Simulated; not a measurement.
# PtSe2 (1T monolayer): band edges against the vacuum level

Aim: where the band edges of PtSe2 (1T monolayer) lie below the vacuum, level by level.

Main program and level: unnamed code; density functionals and G0W0, plane waves, PAW, Coulomb interaction cut off across the vacuum.

Most raw output is cut from this account.

## 1. The structure

The cell holds 3 atoms: 1 Pt and 2 Se. Cell: a = 3.703 Å, b = 3.703 Å, c = 28.400 Å, α = 90.0°, β = 90.0°, γ = 120.0°. Vacuum lies along c.

Structure file:

```cif
data_structure
_symmetry_space_group_name_H-M 'P 1'
_symmetry_Int_Tables_number 1
_cell_length_a 3.7032
_cell_length_b 3.7032
_cell_length_c 28.4000
_cell_angle_alpha 90.000
_cell_angle_beta 90.000
_cell_angle_gamma 120.000
_cell_volume 337.28
loop_
_atom_site_label
_atom_site_type_symbol
_atom_site_fract_x
_atom_site_fract_y
_atom_site_fract_z
_atom_site_occupancy
Pt1 Pt 0.00000 0.00000 0.50000 1
Se2 Se 0.33333 0.66667 0.54549 1
Se3 Se 0.66667 0.33333 0.45451 1
```

The structure was relaxed with PBEsol. The runs that relaxed it are not among those shown. Spin-orbit coupling is left out unless a step names it. The Coulomb interaction is cut off across the vacuum.

## 2. PBEsol, 6×6×1 mesh

The cheap functional maps the bands first; the places of the edges decide which points the dearer methods must see.

This step: DFT, PBEsol, plane waves, PAW; PAW set soft_1.

File input.yaml:

```yaml
crystal:
  lattice:
    - [3.7031659121, 0.0, 0.0]
    - [-1.851582956, 3.2070357543, 0.0]
    - [0.0, 0.0, 28.4]
  atoms:
    - { symbol: Pt, position: [0.0, 0.0, 0.5] }
    - { symbol: Se, position: [0.3333333333, 0.6666666667, 0.5454944555] }
    - { symbol: Se, position: [0.6666666667, 0.3333333333, 0.4545055445] }
  periodic: [true, true, false]
kpoints:
  mp_grid: { grid: [6, 6, 1] }
  band_path:
    path:
      - [0, 0, 0]
      - [0.5, 0, 0]
      - [0.3333333333333, 0.3333333333333, 0]
      - [0, 0, 0]
    npoints: 10
hamiltonian:
  xc: pbesol
  pseudopotentials: { kind: paw, paw: { folder: soft_1 }, xc_functional: pbe }
scf:
  occupations: { method: fermi_dirac, width: 0.02 }
  n_extra_bands: 5
output:
  eigenvalues: true
  forces: true
  stress: true
  write_density: true
  write_potential: true
  elf: true
  volumetric_format: npy
```

On the command line:

```sh
$ dft run input.yaml --threads 3 --pin off --max-ram 92160MiB --backend cuda --events-out ev --progress --plain --runs-dir out --devices 1 --max-vram 13GiB
```

It took 9.5 s on 1 × NVIDIA H100 80GB HBM3 (shared by 6 runs) with 3 threads of AMD EPYC 7R13 (Zen 3), shared host; peak memory 1 GiB.

This step gave:

* filled bands: 25
* gap: 1.424 eV
* valence top at: k = (0.033, 0.033, 0.000)
* conduction bottom at: k = (0.250, 0.000, 0.000)
* least direct gap: 1.587 eV
* cell height: 28.40 Å
* thickness between outer atoms: 2.584 Å
* ionisation potential (top face): 5.748 eV
* electron affinity (top face): 4.323 eV

The gap is indirect, with the least direct gap 0.16 eV higher.

Table of planar mean of the electrostatic potential energy by height above the sheet's middle:

```
height above the sheet's middle (Å)  planar mean of the electrostatic potential energy (eV)
                                 -5                                                -0.00101
                                 -4                                                 -0.0173
                                 -3                                                  -0.295
                                 -2                                                   -5.16
                                 -1                                                   -9.25
                                  0                                                   -17.9
                                  1                                                   -9.25
                                  2                                                   -5.16
                                  3                                                  -0.295
                                  4                                                 -0.0173
                                  5                                                -0.00101
```

## 3. r2SCAN, 9×9×1 mesh

r2SCAN sits between gradient functionals and hybrids in what it does to gaps, at little more than semilocal cost.

This step: DFT, r2SCAN, plane waves, PAW; PAW set soft_1.

File input.yaml:

```yaml
crystal:
  lattice:
    - [3.7031659121, 0.0, 0.0]
    - [-1.851582956, 3.2070357543, 0.0]
    - [0.0, 0.0, 28.4]
  atoms:
    - { symbol: Pt, position: [0.0, 0.0, 0.5] }
    - { symbol: Se, position: [0.3333333333, 0.6666666667, 0.5454944555] }
    - { symbol: Se, position: [0.6666666667, 0.3333333333, 0.4545055445] }
  periodic: [true, true, false]
kpoints:
  mp_grid: { grid: [9, 9, 1] }
  band_path:
    path:
      - [0.0, 0.0, 0.0]
      - [0.5, 0.0, 0.0]
      - [0.3333333333, 0.3333333333, 0.0]
      - [0.0333333333, 0.0333333333, 0.0]
      - [0.25, 0.0, 0.0]
      - [0.2, 0.0, 0.0]
    npoints: 1
hamiltonian:
  xc: r2scan
  pseudopotentials: { kind: paw, paw: { folder: soft_1 } }
scf:
  occupations: { method: fixed }
  n_extra_bands: 5
output:
  eigenvalues: true
  forces: true
  stress: true
```

The job ended after 7.1 s (1 × NVIDIA H100 80GB HBM3 (shared by 6 runs) with 3 threads; peak memory 1.5 GiB).

Numbers from this step:

| Item | Value |
| --- | --- |
| gap | 1.660 eV |
| valence top at | k = (0.033, 0.033, 0.000) |
| conduction bottom at | k = (0.000, 0.222, 0.000) |
| least direct gap | 1.787 eV |
| cell height | 28.40 Å |
| thickness between outer atoms | 2.584 Å |
| ionisation potential (top face) | 6.008 eV |
| electron affinity (top face) | 4.349 eV |

The gap stands +0.24 eV against PBEsol.

## 4. HSE06, 6×6×1 mesh

HSE06 mixes in a quarter of exact exchange at short range. Exchange couples all pairs of k points, which makes a full band path dear, so levels are read on the mesh and at chosen points.

This step: DFT, HSE06, plane waves, PAW; PAW set soft_1.

Changes to input.yaml since step 3:

```diff
@@ -11,3 +11,3 @@
 kpoints:
-  mp_grid: { grid: [9, 9, 1] }
+  mp_grid: { grid: [6, 6, 1] }
   band_path:
@@ -22,3 +22,3 @@
 hamiltonian:
-  xc: r2scan
+  xc: hse06
   pseudopotentials: { kind: paw, paw: { folder: soft_1 } }
@@ -27,5 +27,4 @@
   n_extra_bands: 5
+  convergence: { dr2_threshold: 1.0e-10 }
 output:
   eigenvalues: true
-  forces: true
-  stress: true
```

Wall time 34 s (1 × NVIDIA H100 80GB HBM3 (shared by 6 runs) with 3 threads); peak memory 1.6 GiB; 50 s of CPU time.

Numbers from this step:

* gap: 2.020 eV
* valence top at: Γ
* conduction bottom at: k = (0.250, 0.000, 0.000)
* least direct gap: 2.216 eV
* ionisation potential (top face): 6.176 eV
* electron affinity (top face): 4.156 eV

The gap stands +0.60 eV against PBEsol.

## 5. PBE0, 6×6×1 mesh

PBE0 keeps its quarter of exact exchange at all distances, which suits crystals with ε∞ near 4 best.

This step: DFT, PBE0, plane waves, PAW; PAW set soft_1.

Changes to input.yaml since step 4:

```diff
@@ -22,3 +22,3 @@
 hamiltonian:
-  xc: hse06
+  xc: pbe0
   pseudopotentials: { kind: paw, paw: { folder: soft_1 } }
@@ -27,3 +27,2 @@
   n_extra_bands: 5
-  convergence: { dr2_threshold: 1.0e-10 }
 output:
```

It took 31 s on 1 × NVIDIA H100 80GB HBM3 (shared by 6 runs) with 3 threads; peak memory 1.6 GiB.

Numbers from this step:

| Quantity | Value |
| --- | --- |
| gap | 2.644 eV |
| valence top at | Γ |
| conduction bottom at | k = (0.250, 0.000, 0.000) |
| least direct gap | 2.843 eV |
| ionisation potential (top face) | 6.511 eV |
| electron affinity (top face) | 3.866 eV |

The gap stands +1.22 eV against PBEsol.

## 6. G0W0@PBEsol, 170 bands, 6×6×1 mesh

Now the one-shot GW correction: screening in the RPA, then the self-energy of the levels asked for. This step takes PAW set soft_1 files.

This step: G0W0 on PBEsol, plane waves, PAW; PAW set soft_1.

File input.yaml:

```yaml
crystal:
  lattice:
    - [3.7031659121, 0.0, 0.0]
    - [-1.851582956, 3.2070357543, 0.0]
    - [0.0, 0.0, 28.4]
  atoms:
    - { symbol: Pt, position: [0.0, 0.0, 0.5] }
    - { symbol: Se, position: [0.3333333333, 0.6666666667, 0.5454944555] }
    - { symbol: Se, position: [0.6666666667, 0.3333333333, 0.4545055445] }
  periodic: [true, true, false]
kpoints:
  mp_grid: { grid: [6, 6, 1] }
hamiltonian:
  xc: pbesol
  pseudopotentials: { kind: paw, paw: { folder: soft_1 }, xc_functional: pbe }
scf:
  occupations: { method: fixed }
gw:
  n_empty_bands: 145
  ecut_chi: 33.0
  qp_bands: [v2, c2]
  qp_kpoints: band_edges
  screening: { model: contour_deformation }
```

Run time: 12 s. Hardware: 1 × NVIDIA H100 80GB HBM3 (shared by 6 runs) with 3 threads; peak memory 1.3 GiB; 19 s of CPU time.

Numbers from this step:

- bands summed: 170
- plane waves in the screening matrix: 141
- G0W0 gap on the mesh: 2.419 eV
- k of the valence top: 0, 0, 0
- k of the conduction bottom: 0, 0.1667, 0
- starting gap on the mesh: 1.692 eV
- least direct G0W0 gap on the computed points: 2.514 eV

The gap on the mesh goes from 1.69 eV to 2.42 eV, a correction of +0.73 eV. Between the two edge states, bare exchange in place of the xc potential would open the gap by 4.63 eV, and correlation takes back 3.90 eV. The start differs from the 1.42 eV found before because this mesh misses an edge.

## 7. G0W0@PBEsol, 435 bands, 6×6×1 mesh

Another rung: the empty bands reach about as high as the screening cutoff, so the two stay in balance.

Changes to input.yaml since step 6:

```diff
@@ -18,4 +18,4 @@
 gw:
-  n_empty_bands: 145
-  ecut_chi: 33.0
+  n_empty_bands: 410
+  ecut_chi: 66.0
   qp_bands: [v2, c2]
```

Run time: 42 s. Hardware: 1 × NVIDIA H100 80GB HBM3 (shared by 6 runs) with 3 threads; peak memory 1.7 GiB; 71 s of CPU time.

Numbers from this step:

```yaml
bands_summed: 435
plane_waves_in_the_screening_matrix: 439
g0w0_gap_on_the_mesh: 2.518 eV
k_of_the_valence_top: 0, 0, 0
k_of_the_conduction_bottom: 0, 0.1667, 0
starting_gap_on_the_mesh: 1.692 eV
least_direct_g0w0_gap_on_the_computed_points: 2.597 eV
```

Against the run with 6×6×1 mesh, 145 empty bands, screening to 33 eV, PAW set soft_1 files, the gap moves by +0.10 eV.

## 8. G0W0@PBEsol, 908 bands, 6×6×1 mesh

Changes to input.yaml since step 7:

```diff
@@ -17,5 +17,6 @@
   occupations: { method: fixed }
+  convergence: { dr2_threshold: 1.0e-10 }
 gw:
-  n_empty_bands: 410
-  ecut_chi: 66.0
+  n_empty_bands: 883
+  ecut_chi: 110.0
   qp_bands: [v2, c2]
```

The job ended after 39 s (1 × NVIDIA H100 80GB HBM3 (shared by 6 runs) with 3 threads; peak memory 2.7 GiB).

This step gave:

* bands summed: 908
* plane waves in the screening matrix: 895
* G0W0 gap on the mesh: 2.597 eV
* k of the valence top: 0, 0, 0
* k of the conduction bottom: 0, 0.1667, 0
* starting gap on the mesh: 1.692 eV
* least direct G0W0 gap on the computed points: 2.667 eV

Against the run with 6×6×1 mesh, 410 empty bands, screening to 66 eV, PAW set soft_1 files, the gap moves by +0.08 eV.

## 9. G0W0@PBEsol, 1648 bands, 6×6×1 mesh

Changes to input.yaml since step 8:

```diff
@@ -17,6 +17,5 @@
   occupations: { method: fixed }
-  convergence: { dr2_threshold: 1.0e-10 }
 gw:
-  n_empty_bands: 883
-  ecut_chi: 110.0
+  n_empty_bands: 1623
+  ecut_chi: 165.0
   qp_bands: [v2, c2]
```

It took 1.9 min on 1 × NVIDIA H100 80GB HBM3 (shared by 6 runs) with 3 threads; peak memory 5.1 GiB; 3 min of CPU time.

Numbers from this step:

```
bands summed                                 : 1648
plane waves in the screening matrix          : 1595
G0W0 gap on the mesh                         : 2.618 eV
k of the valence top                         : 0, 0, 0
k of the conduction bottom                   : 0, 0.1667, 0
starting gap on the mesh                     : 1.692 eV
least direct G0W0 gap on the computed points : 2.685 eV
```

Against the run with 6×6×1 mesh, 883 empty bands, screening to 110 eV, PAW set soft_1 files, the gap moves by +0.02 eV.

## 10. Edges on one scale

Energies in eV below the vacuum level of the top face. Times are wall times on 1 × NVIDIA H100 80GB HBM3 (shared by 6 runs) with 3 threads of AMD EPYC 7R13 (Zen 3), shared host, good to a factor of about two.

```
                  level   mesh  ionisation potential  electron affinity  difference     time
                 PBEsol  6×6×1                  5.75               4.32        1.42    9.5 s
                 r2SCAN  9×9×1                  6.01               4.35        1.66    7.1 s
                  HSE06  6×6×1                  6.18               4.16        2.02     34 s
                   PBE0  6×6×1                  6.51               3.87        2.64     31 s
 G0W0@PBEsol, 170 bands  6×6×1                  5.59               3.17        2.42     12 s
 G0W0@PBEsol, 435 bands  6×6×1                  5.95               3.43        2.52     42 s
 G0W0@PBEsol, 908 bands  6×6×1                  6.22               3.62        2.60     39 s
G0W0@PBEsol, 1648 bands  6×6×1                  6.36               3.74        2.62  1.9 min
```

## 11. Summary of results

```yaml
pbesol: IP 5.75 eV, EA 4.32 eV
r2scan: IP 6.01 eV, EA 4.35 eV
hse06: IP 6.18 eV, EA 4.16 eV
pbe0: IP 6.51 eV, EA 3.87 eV
g0w0_pbesol_1648_bands_short_of_the_band_limit: IP 6.36 eV, EA 3.74 eV
estimated_g0w0_limit: IP 6.53 eV, EA 3.88 eV
known_limits: not at the basis limit; coarse mesh for a sheet; no spin polarisation; d states lean on the start; no spin-orbit coupling
```

**Reading.** From 170 to 1648 bands the ionisation potential grows by +0.76 eV while the gap changes by +0.20 eV. A line in one over the bands estimates limits of 6.53 eV and 3.88 eV; the pair below gives 6.46 eV for the first, so the estimate is still climbing and is likely low. The 6×6×1 mesh misses a band edge: over a band path and the mesh of a run apart the PBEsol gap is 1.42 eV, so the G0W0 gap over the zone may lie about 0.27 eV below its value on the mesh. Absolute G0W0 levels, the valence edge above all, usually converge more slowly with bands than the gap, and all values hold for this one mesh. The mesh in the plane is coarse for a sheet; gap and any exciton binding can still move on denser ones. The runs have no spin polarisation. For a closed low-spin shell that is the natural state; where a d or f shell is open it is a constraint, and the gap is then not the crystal's own. With d states at the gap, one-shot GW leans hard on its start. The many-body steps are scalar-relativistic: spin-orbit coupling is not in them.

[Paths, hosts, dates, memory and timing lines, banners, echoed tables and standing remarks are left out of the program output.]

[Logs are printed without paths, hosts, clocks, repeated set-up lines and the standing remarks that a program may print on its own settings, such as how far it seeks lower states.]

[Runs of the session that timed out or met a known fault of the program may be left out.]

[Cells called generated may have been cut or substituted from an entry of the Crystallography Open Database or the Materials Project.]

[Hosts, paths, dates, database ids (printed as entryN), source tags and the programs' standing remarks are cut or masked in the printed files.]
